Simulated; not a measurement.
# Gate voltage at the highest density: Zr2C(OH)2 MXene monolayer

A layer charged from two gates alike needs a voltage that grows with the carrier density; the slope is e over the total capacitance.

**Method.** Plane waves with PAW datasets (the program's set soft_2), LDA; isolated slab, charged sheets 6 Å from the outer atoms behind model barriers, atoms held, Fermi-Dirac smearing of 0.02585 eV. The voltage is that of the gates (their mean) against the layer's Fermi level, from the uncharged case, which has no gap over 0.05 eV.

```tsv
run	added electrons (10¹³ per cm²)	gate voltage (V)
run 1	1.00	0.33
run 2	3.00	0.97
run 3	10.00	?
```

Q: Estimate the withheld value from the rows shown.

Two rows fix a line: slope = (0.97 − 0.33) / (3.00 − 1.00) = 0.3200, intercept 0.0100. The capacitance is 1.602/0.3200 = 5.01 µF/cm², against 2.95 µF/cm² for plates 6 Å apart in vacuum on both sides; it is the larger, as where the added charge has its centre outside the outer atoms (not examined here). At 10.00 it gives 0.3200 × 10.00 + 0.0100 = 3.21 V, beyond the rows fitted. Rounding of the rows alone allows about ±0.040 V there; two rows can't show whether the line holds.

The run itself gives 3.06 V: a miss of −0.15 V, or 4.9 % of the value. The capacitance rises towards the highest density.

Caveats: The gates are model sheets, not atoms, and low densities sample few k-points.

Wall times in the study that this comes from, which may hold more runs than are used here (LDA, Zr2H2CO2, 7 atoms, cutoff 420 eV), all on 4 threads of Arm Neoverse V1, shared host:

| run | charge | k-mesh | wall time |
| --- | --- | --- | --- |
| cell relaxation | 0 | 12×12×1 | 41 s |
| SCF, bands and DOS | 0 | 54×54×1 | 2.3 min |
| SCF | -0.009134 | 54×54×1 | 3.8 min |
| SCF | +0.009134 | 54×54×1 | 3.5 min |
| SCF | -0.027404 | 54×54×1 | 3.7 min |
| SCF | +0.027404 | 54×54×1 | 3.5 min |
| SCF, bands and DOS | -0.09135 | 54×54×1 | 4.2 min |
| SCF, bands and DOS | +0.09135 | 54×54×1 | 3.6 min |

[Logs are printed without paths, hosts, clocks, repeated set-up lines and the standing remarks that a program may print on its own settings, such as how far it seeks lower states.]
